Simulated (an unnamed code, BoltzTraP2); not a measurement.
# GeBr2 (invented, fluorite type): deformation potentials from strained cells

Wanted: volume and shear deformation potentials of GeBr2 (invented, fluorite type), with elastic constants from the same runs. The cell was relaxed beforehand at this level; its volume lies 27.2 % over that of the starting entry.

Program: the unnamed code. Level of theory: DFT PBE, scalar-relativistic, plane waves, PAW. Results are calculated unless marked as measured.

## 1. The structure

It takes space group Fm-3m (No. 225, cubic). The conventional cell has a = 7.000 Å, b = 7.000 Å, c = 7.000 Å, α = 90.00°, β = 90.00°, γ = 90.00°. Nearest to Ge lie 8 Br at 3.03 Å. Br has 4 Ge at 3.03 Å nearest. Farther neighbours and most contacts between anions are not listed.

Coordinates:

```cif
data_structure
_symmetry_space_group_name_H-M 'Fm-3m'
_symmetry_Int_Tables_number 225
_cell_length_a 7.0000
_cell_length_b 7.0000
_cell_length_c 7.0000
_cell_angle_alpha 90.000
_cell_angle_beta 90.000
_cell_angle_gamma 90.000
_cell_volume 343.00
loop_
_atom_site_label
_atom_site_type_symbol
_atom_site_symmetry_multiplicity
_atom_site_Wyckoff_symbol
_atom_site_fract_x
_atom_site_fract_y
_atom_site_fract_z
_atom_site_occupancy
Ge1 Ge 4 a 0.00000 0.00000 0.00000 1
Br1 Br 8 c 0.25000 0.75000 0.75000 1
```

## 2. Tighter thresholds

The runs that follow take small differences, which need a base closer to rest than an ordinary relaxation gives.

Input file input.yaml:

```yaml
crystal:
  lattice:
    - [0.0, 3.500006809, 3.500006809]
    - [3.500006809, 0.0, 3.500006809]
    - [3.500006809, 3.500006809, 0.0]
  atoms:
    - { symbol: Ge, position: [0.0, 0.0, 0.0] }
    - { symbol: Br, position: [0.25, 0.25, 0.25] }
    - { symbol: Br, position: [0.75, 0.75, 0.75] }
kpoints:
  mp_grid: { grid: [8, 8, 8] }
hamiltonian:
  xc: pbe
scf:
  occupations: { method: fixed }
output:
  forces: true
  stress: true
  eigenvalues: true
relax:
  adjacent_minimum: "off"
  f_tol: 0.001
  max_steps: 60
  cell: { stress_tol: 0.01 }
```

The run is started by

```bash
dft run input.yaml --threads 2 --pin off --max-ram 5120MiB --backend cpu --events-out ev --progress --plain --runs-dir out
```

Numbers of over 12 decimals in the logs are rounded to 6 here.

Output:

```text
Engine: dft, aarch64-unknown-linux-gnu
Pseudopotentials: kind: paw
Pseudopotential: Ge, paw, valence charge 14, recommended cutoff 420 eV (normal), Ge.paw
Pseudopotential: Br, paw, valence charge 7, recommended cutoff 420 eV (normal), Br.paw
Functional definition: PBE
  parameter kappa = 0.804
  parameter beta = 0.066725
  exchange = pbe_x(kappa = kappa, mu = beta*pi^2/3)
[...]
F+E_penalty+E_count = -9862.47244320 eV   max|allowed force component| = 3.084e-17 eV/Å   (the final SCF, on the basis selected at the relaxed cell)
  cell:  # Å, volume = 85.7505 Å³
    - [0.0, 3.500006809, 3.500006809]
    - [3.500006809, 0.0, 3.500006809]
    - [3.500006809, 3.500006809, 0.0]
  atoms:
    - { symbol: Ge, position: [0.0, 0.0, 0.0] }
    - { symbol: Br, position: [0.25, 0.25, 0.25] }
    - { symbol: Br, position: [0.750000, 0.750000, 0.750000] }
[key lines of the parts left out:]
SCF converged after 7 iterations
Free energy (F): -9862.472443 eV
Fermi energy:    3.911033 eV
P = ⅓ Tr σ = -0.0035 GPa (-0.035 kbar)
```

Elapsed: 4.7 s, on 2 threads of Arm Neoverse V1, shared host; peak memory 0.37 GiB.

Little changed from the start: no atom moved by 0.005 Å and no cell edge by 0.1 %.

Numbers from this step:

| Item | Value |
| --- | --- |
| free energy | -9862.4724 eV |
| pressure | -0.003545 GPa |
| energy per atom | -3287.4908 eV |
| volume per atom | 28.58 Å³ |
| VBM k | 0, -0.5, -0.5 |
| CBM k | 0, 0.25, 0.25 |
| gap on the ground-state mesh | 1.787 eV |
| direct gap on the ground-state mesh | 2.007 eV |

## 3. Effective masses

The curvature is taken from levels at small steps around each extremum, in 13 directions and at two step lengths.

input.yaml, the sections that differ from step 2:

```yaml
scf:
  occupations: { method: gaussian, width: 0.01 }
  n_extra_bands: 9
output:
  eigenvalues: true
  eigenstates:
    kpoints:
      - [0.0, 0.259130882, 0.259130882]
      - [0.0, 0.263587229, 0.263587229]
      - [0.004456347, 0.259130882, 0.263587229]
      - [0.004456347, 0.263587229, 0.259130882]
      - [0.003151113, 0.262281995, 0.265433108]
      - [-0.003151113, 0.262281995, 0.259130882]
      - [0.003151113, 0.265433108, 0.262281995]
      - [-0.003151113, 0.259130882, 0.262281995]
      [... 151 more points cut here ...]
checkpoint:
  read: start.run
  write: ck
  compress: false
  write_wavefunctions: false
  write_every: 100000
# crystal, kpoints, hamiltonian: as in step 2
# relax: removed
```

Output:

```text
Warning: checkpoint.read: basis.xc_grid differs: saved 2, current 1 (points along each axis for each point of the dense box; where the key is left out runs that use forces, runs that use the stress, dielectric runs by a finite field, finite-displacement phonons, runs of phonons.displacement_patterns under a GGA or a meta-GGA, phonons by method: dfpt, dielectric runs by the response, runs on support functions, runs on [...]
[...]
--- Band table (eV; the first three rows and the last of 29) ---
  k-point 0: bands = [... 10 lower, 1.3697, 2.5546, 2.5546, 2.5546, 6.1096, 6.1096, 6.1096, 11.0211, ... 5 higher]
  k-point 1: bands = [... 10 lower, 1.3482, 2.4869, 2.4869, 2.9461, 6.1651, 6.2534, 6.2534, 11.4593, ... 5 higher]
  k-point 2: bands = [... 10 lower, 1.3112, 2.3118, 2.3118, 3.4218, 6.6084, 6.6470, 6.6470, 12.1023, ... 5 higher]
  k-point 28: bands = [... 10 lower, 1.4386, 2.6856, 3.6650, 3.7612, 7.4255, 7.4255, 7.5162, 11.3551, ... 5 higher]
[key lines of the parts left out:]
SCF converged after 3 iterations
Free energy (F): -9862.472546 eV
Fermi energy:    4.804551 eV
```

It took 7 s on 2 threads; peak memory 0.4 GiB.

Numbers from this step:

```
free energy                     : -9862.4725 eV
gap                             : 1.786 eV
least direct gap at the extrema : 2.007 eV
```

Principal masses from central differences at 0.008 and 0.03 1/Å; none where several bands meet, where no mass tensor could be fitted or where the gap at the point is too small for a parabola. Band extrema:

| band | point | k1 | k2 | k3 | valleys in the zone | degeneracy | E - E_VBM (eV) | direct gap there (eV) | m1 (m_e) | m2 (m_e) | m3 (m_e) | DOS mass of one valley (m_e) | conductivity mass (m_e) | non-parabolicity (1/eV) |
| --- | --- | --- | --- | --- | --- | --- | --- | --- | --- | --- | --- | --- | --- | --- |
| conduction | Γ-X 0.52 | 0 | 0.2591 | 0.2591 | 6 | 1 | 1.786 | 2.562 | 0.282 | 0.282 | 1.13 | 0.449 | 0.376 | - |
| valence | X | 0 | -0.5 | -0.5 | 3 | 1 | 0 | 2.007 | 0.354 | 3.21 | 3.21 | 1.54 | 0.87 | - |
| valence | L | 0 | 0 | -0.5 | 4 | 1 | -0.3008 | 3.744 | 0.788 | 0.788 | 6.3 | 1.58 | 1.11 | - |

The refined gap is 1.786 eV, within a few meV of the value on the ground-state mesh.

## 4. Strained cell: uniform, +0.5 %

Uniform scaling of the cell gives the volume potentials and the stiffness against it.

The cell differs from the one that the last finished run ended in (a 4.950 → 4.975 Å, b 4.950 → 4.975 Å, c 4.950 → 4.975 Å).

Input file input.yaml:

```yaml
crystal:
  lattice:
    - [0.0, 3.517506843, 3.517506843]
    - [3.517506843, 0.0, 3.517506843]
    - [3.517506843, 3.517506843, 0.0]
  atoms:
    - { symbol: Ge, position: [0.0, 0.0, 0.0] }
    - { symbol: Br, position: [0.25, 0.25, 0.25] }
    - { symbol: Br, position: [0.75, 0.75, 0.75] }
kpoints:
  mp_grid: { grid: [6, 6, 6] }
hamiltonian:
  xc: pbe
scf:
  occupations: { method: gaussian, width: 0.01 }
  n_extra_bands: 6
output:
  forces: true
  stress: true
  eigenvalues: true
  eigenstates:
    kpoints:
      - [0.0, 0.259130882, 0.259130882]
      - [0.259130882, 0.0, 0.259130882]
      - [0.259130882, 0.259130882, 0.0]
      - [0.0, 0.5, 0.5]
      - [0.5, 0.0, 0.5]
      - [0.5, 0.5, 0.0]
  write_potential: true
  volumetric_format: npy
```

Output:

```text
[...]
Crystal: 3 atoms, lattice volume = 87.043 Å³
Basis set: ecut = 420 eV, 1687 PW (Γ), exchange–correlation on 72×72×72 points (8 copies of the dense FFT grid, shifted against one another)
Bands: 20, of which v1, the nominal top of the filled ones, is band 14 counted from 1 (13 counted from 0)
Symmetry: 48 space group operations
[...]
k-points: 16 of 216
[...]
k-point 0: bands = [... 10 lower, 1.2624, 2.4194, 2.4194, 2.4194, 5.9441, 5.9441, 5.9441, 10.8300, ... 2 higher]
  k-point 1: bands = [... 10 lower, 1.2285, 2.3057, 2.3057, 2.9801, 6.0771, 6.1903, 6.1903, 11.5030, ... 2 higher]
  k-point 2: bands = [... 10 lower, 1.1923, 2.0543, 2.0543, 3.3769, 6.7838, 6.7838, 6.9449, 11.8727, ... 2 higher]
  k-point 15: bands = [... 10 lower, 2.1455, 2.4052, 3.4504, 3.6525, 6.6679, 7.4752, 7.6077, 11.0270, ... 2 higher]
[key lines of the parts left out:]
SCF converged after 7 iterations
Free energy (F): -9862.470065 eV
Fermi energy:    4.655788 eV
P = ⅓ Tr σ = -0.5411 GPa (-5.411 kbar)
```

The job ended after 2.1 s (2 threads; peak memory 0.33 GiB; 3.2 s of CPU time).

From the run's Fermi level; bands 1 to 14 are filled. Levels at the listed points:

| k1 | k2 | k3 | band 12 (eV) | band 13 (eV) | band 14 (eV) | band 15 (eV) | band 16 (eV) | band 17 (eV) |
| --- | --- | --- | --- | --- | --- | --- | --- | --- |
| 0 | 0.2591 | 0.2591 | -2.25 | -1.669 | -1.669 | 0.873 | 2.416 | 2.416 |
| 0.2591 | 0 | 0.2591 | -2.25 | -1.669 | -1.669 | 0.873 | 2.416 | 2.416 |
| 0.2591 | 0.2591 | 0 | -2.25 | -1.669 | -1.669 | 0.873 | 2.416 | 2.416 |
| 0 | 0.5 | 0.5 | -1.284 | -1.284 | -0.9137 | 1.069 | 3.28 | 3.28 |
| 0.5 | 0 | 0.5 | -1.284 | -1.284 | -0.9137 | 1.069 | 3.28 | 3.28 |
| 0.5 | 0.5 | 0 | -1.284 | -1.284 | -0.9137 | 1.069 | 3.28 | 3.28 |

The pressure is -0.54 GPa.

The run ends at a pressure of -0.54 GPa.

## 5. Strained cell: uniform, -0.5 %

The same strain reversed: the difference of the two runs gives the linear term.

The cell differs from the one that the last finished run ended in (a 4.975 → 4.925 Å, b 4.975 → 4.925 Å, c 4.975 → 4.925 Å).

Changes to input.yaml since step 4:

```diff
@@ -2,5 +2,5 @@
   lattice:
-    - [0.0, 3.517506843, 3.517506843]
-    - [3.517506843, 0.0, 3.517506843]
-    - [3.517506843, 3.517506843, 0.0]
+    - [0.0, 3.482506775, 3.482506775]
+    - [3.482506775, 0.0, 3.482506775]
+    - [3.482506775, 3.482506775, 0.0]
   atoms:
```

Output:

```text
[...]
Crystal: 3 atoms, lattice volume = 84.471 Å³
Basis set: ecut = 420 eV, 1639 PW (Γ), exchange–correlation on 72×72×72 points (8 copies of the dense FFT grid, shifted against one another)
Bands: 20, of which v1, the nominal top of the filled ones, is band 14 counted from 1 (13 counted from 0)
Symmetry: 48 space group operations
[...]
k-points: 16 of 216
[...]
k-point 0: bands = [... 10 lower, 1.4796, 2.6927, 2.6927, 2.6927, 6.2772, 6.2772, 6.2772, 11.2153, ... 2 higher]
  k-point 1: bands = [... 10 lower, 1.4444, 2.5718, 2.5718, 3.2965, 6.4267, 6.5349, 6.5349, 11.8011, ... 2 higher]
  k-point 2: bands = [... 10 lower, 1.4076, 2.3042, 2.3042, 3.7356, 7.1645, 7.1645, 7.3680, 12.2237, ... 2 higher]
  k-point 15: bands = [... 10 lower, 2.4106, 2.7370, 3.7757, 3.9892, 7.0930, 7.8659, 8.0544, 11.3961, ... 2 higher]
[key lines of the parts left out:]
SCF converged after 7 iterations
Free energy (F): -9862.470040 eV
Fermi energy:    5.006326 eV
P = ⅓ Tr σ = 0.5748 GPa (5.748 kbar)
```

It took 1.6 s on 2 threads; peak memory 0.33 GiB; 3 s of CPU time.

From the run's Fermi level; bands 1 to 14 are filled. Levels at the listed points:

| k1 | k2 | k3 | band 12 (eV) | band 13 (eV) | band 14 (eV) | band 15 (eV) | band 16 (eV) | band 17 (eV) |
| --- | --- | --- | --- | --- | --- | --- | --- | --- |
| 0 | 0.2591 | 0.2591 | -2.329 | -1.719 | -1.719 | 0.8616 | 2.464 | 2.464 |
| 0.2591 | 0 | 0.2591 | -2.329 | -1.719 | -1.719 | 0.8616 | 2.464 | 2.464 |
| 0.2591 | 0.2591 | 0 | -2.329 | -1.719 | -1.719 | 0.8616 | 2.464 | 2.464 |
| 0 | 0.5 | 0.5 | -1.314 | -1.314 | -0.9221 | 1.11 | 3.382 | 3.382 |
| 0.5 | 0 | 0.5 | -1.314 | -1.314 | -0.9221 | 1.11 | 3.382 | 3.382 |
| 0.5 | 0.5 | 0 | -1.314 | -1.314 | -0.9221 | 1.11 | 3.382 | 3.382 |

The pressure is 0.57 GPa.

The run ends at a pressure of 0.57 GPa.

## 6. Strained cell: along z, +0.5 %

A stretch along z lowers the symmetry: it can split degenerate edges and shift valleys on the z axis against those on x and y.

The cell differs from the one that the last finished run ended in (a 4.925 → 4.962 Å, b 4.925 → 4.962 Å, c 4.925 → 4.950 Å).

Changes to input.yaml since step 5:

```diff
@@ -2,5 +2,5 @@
   lattice:
-    - [0.0, 3.482506775, 3.482506775]
-    - [3.482506775, 0.0, 3.482506775]
-    - [3.482506775, 3.482506775, 0.0]
+    - [0.0, 3.500006809, 3.517506843]
+    - [3.500006809, 0.0, 3.517506843]
+    - [3.500006809, 3.500006809, 0.0]
   atoms:
```

Output:

```text
[...]
Crystal: 3 atoms, lattice volume = 86.179 Å³
Basis set: ecut = 420 eV, 1687 PW (Γ), exchange–correlation on 72×72×72 points (8 copies of the dense FFT grid, shifted against one another)
Bands: 20, of which v1, the nominal top of the filled ones, is band 14 counted from 1 (13 counted from 0)
Symmetry: 16 space group operations
[...]
k-points: 30 of 216
[...]
k-point 0: bands = [... 10 lower, 1.3514, 2.4724, 2.5281, 2.5281, 6.0505, 6.0505, 6.0619, 10.9553, ... 2 higher]
  k-point 1: bands = [... 10 lower, 1.3053, 2.3776, 2.4087, 3.0847, 6.1923, 6.2984, 6.3106, 11.5746, ... 2 higher]
  k-point 2: bands = [... 10 lower, 1.2662, 2.1290, 2.1445, 3.4947, 6.8998, 6.9194, 7.0844, 11.9879, ... 2 higher]
  k-point 29: bands = [... 10 lower, 2.1833, 3.4859, 3.4859, 3.8307, 5.8623, 8.0732, 8.0732, 10.7210, ... 2 higher]
[key lines of the parts left out:]
SCF converged after 7 iterations
Free energy (F): -9862.471722 eV
Fermi energy:    4.774706 eV
P = ⅓ Tr σ = -0.1857 GPa (-1.857 kbar)
```

The job ended after 2.3 s (2 threads; peak memory 0.36 GiB).

From the run's Fermi level; bands 1 to 14 are filled. Levels at the listed points:

| k1 | k2 | k3 | band 12 (eV) | band 13 (eV) | band 14 (eV) | band 15 (eV) | band 16 (eV) | band 17 (eV) |
| --- | --- | --- | --- | --- | --- | --- | --- | --- |
| 0 | 0.2591 | 0.2591 | -2.279 | -1.722 | -1.668 | 0.8605 | 2.436 | 2.436 |
| 0.2591 | 0 | 0.2591 | -2.279 | -1.722 | -1.668 | 0.8605 | 2.436 | 2.436 |
| 0.2591 | 0.2591 | 0 | -2.28 | -1.675 | -1.675 | 0.877 | 2.415 | 2.415 |
| 0 | 0.5 | 0.5 | -1.327 | -1.277 | -0.9079 | 1.074 | 3.302 | 3.329 |
| 0.5 | 0 | 0.5 | -1.327 | -1.277 | -0.9079 | 1.074 | 3.302 | 3.329 |
| 0.5 | 0.5 | 0 | -1.289 | -1.289 | -0.944 | 1.088 | 3.299 | 3.299 |

At this level the gap is 1.82 eV on the k-mesh of the self-consistent run, which can miss the band edges.

## 7. Strained cell: along z, -0.5 %

The opposite sign, so that central differences cancel the even orders.

The cell differs from the one that the last finished run ended in (a 4.962 → 4.937 Å, b 4.962 → 4.937 Å, γ 59.8 → 60.2°).

Changes to input.yaml since step 6:

```diff
@@ -2,4 +2,4 @@
   lattice:
-    - [0.0, 3.500006809, 3.517506843]
-    - [3.500006809, 0.0, 3.517506843]
+    - [0.0, 3.500006809, 3.482506775]
+    - [3.500006809, 0.0, 3.482506775]
     - [3.500006809, 3.500006809, 0.0]
```

Output:

```text
[...]
Crystal: 3 atoms, lattice volume = 85.322 Å³
Basis set: ecut = 420 eV, 1679 PW (Γ), exchange–correlation on 72×72×72 points (8 copies of the dense FFT grid, shifted against one another)
Bands: 20, of which v1, the nominal top of the filled ones, is band 14 counted from 1 (13 counted from 0)
Symmetry: 16 space group operations
[...]
k-points: 30 of 216
[...]
k-point 0: bands = [... 10 lower, 1.4153, 2.5817, 2.5817, 2.6385, 6.1579, 6.1690, 6.1690, 11.0837, ... 2 higher]
  k-point 1: bands = [... 10 lower, 1.3768, 2.4666, 2.4970, 3.1902, 6.3088, 6.4136, 6.4251, 11.6773, ... 2 higher]
  k-point 2: bands = [... 10 lower, 1.3380, 2.2121, 2.2280, 3.6142, 7.0264, 7.0466, 7.2254, 12.1050, ... 2 higher]
  k-point 29: bands = [... 10 lower, 2.2405, 3.5751, 3.5751, 3.9935, 5.9744, 8.2477, 8.2477, 10.8466, ... 2 higher]
[key lines of the parts left out:]
SCF converged after 7 iterations
Free energy (F): -9862.471725 eV
Fermi energy:    4.895293 eV
P = ⅓ Tr σ = 0.1863 GPa (1.863 kbar)
```

It took 2.6 s on 2 threads; peak memory 0.36 GiB; 4.9 s of CPU time.

From the run's Fermi level; bands 1 to 14 are filled. Levels at the listed points:

| k1 | k2 | k3 | band 12 (eV) | band 13 (eV) | band 14 (eV) | band 15 (eV) | band 16 (eV) | band 17 (eV) |
| --- | --- | --- | --- | --- | --- | --- | --- | --- |
| 0 | 0.2591 | 0.2591 | -2.31 | -1.73 | -1.674 | 0.864 | 2.434 | 2.434 |
| 0.2591 | 0 | 0.2591 | -2.31 | -1.73 | -1.674 | 0.864 | 2.434 | 2.434 |
| 0.2591 | 0.2591 | 0 | -2.309 | -1.723 | -1.723 | 0.8474 | 2.456 | 2.456 |
| 0 | 0.5 | 0.5 | -1.333 | -1.281 | -0.9388 | 1.093 | 3.321 | 3.349 |
| 0.5 | 0 | 0.5 | -1.333 | -1.281 | -0.9388 | 1.093 | 3.321 | 3.349 |
| 0.5 | 0.5 | 0 | -1.32 | -1.32 | -0.9018 | 1.079 | 3.352 | 3.352 |

The run ends at a pressure of 0.19 GPa.

## 8. Strained cell: shear along [111], +0.5 %

A shear along [111] gives the trigonal potential and C44. The ions follow it, since the sublattices can shift against each other.

The cell differs from the one that the last finished run ended in (a 4.937 → 4.975 Å, b 4.937 → 4.975 Å, c 4.950 → 4.975 Å, α 59.9 → 59.3°, β 59.9 → 59.3°, γ 60.2 → 59.3°).

Changes to input.yaml since step 7:

```diff
@@ -2,5 +2,5 @@
   lattice:
-    - [0.0, 3.500006809, 3.482506775]
-    - [3.500006809, 0.0, 3.482506775]
-    - [3.500006809, 3.500006809, 0.0]
+    - [0.0350000681, 3.517506843, 3.517506843]
+    - [3.517506843, 0.0350000681, 3.517506843]
+    - [3.517506843, 3.517506843, 0.0350000681]
   atoms:
@@ -30 +30,5 @@
   volumetric_format: npy
+relax:
+  adjacent_minimum: "off"
+  f_tol: 0.002
+  max_steps: 30
```

Output:

```text
[...]
k-point 31: bands = [... 10 lower, 1.3544, 2.0471, 2.0471, 3.6033, 7.3259, 7.3259, 7.7468, 11.8531, ... 2 higher]
--- Relaxed structure (2 steps of the walk, 2 accepted, 0 SCFs on fresh bases) ---
  F+E_penalty+E_count = -9862.47235511 eV   max|allowed force component| = 1.645e-4 eV/Å
  atoms:
    - { symbol: Ge, position: [0, 0, 0] }
    - { symbol: Br, position: [0.249619, 0.249619, 0.249619] }
    - { symbol: Br, position: [0.750381, 0.750381, 0.750381] }
[key lines of the parts left out:]
SCF converged after 4 iterations
Free energy (F): -9862.472355 eV
Fermi energy:    4.828925 eV
P = ⅓ Tr σ = 0.0040 GPa (0.040 kbar)
```

The job ended after 4.5 s (2 threads; peak memory 0.37 GiB; 8.7 s of CPU time).

(Part 1 of 2 ends here.)

[Launcher and loader lines and one remark on files are left out of these logs.]

[Logs are printed without paths, hosts, clocks, repeated set-up lines and the standing remarks that a program may print on its own settings, such as how far it seeks lower states.]

[Hosts, paths, dates, database ids (printed as entryN), source tags and the programs' standing remarks are cut or masked in the printed files.]
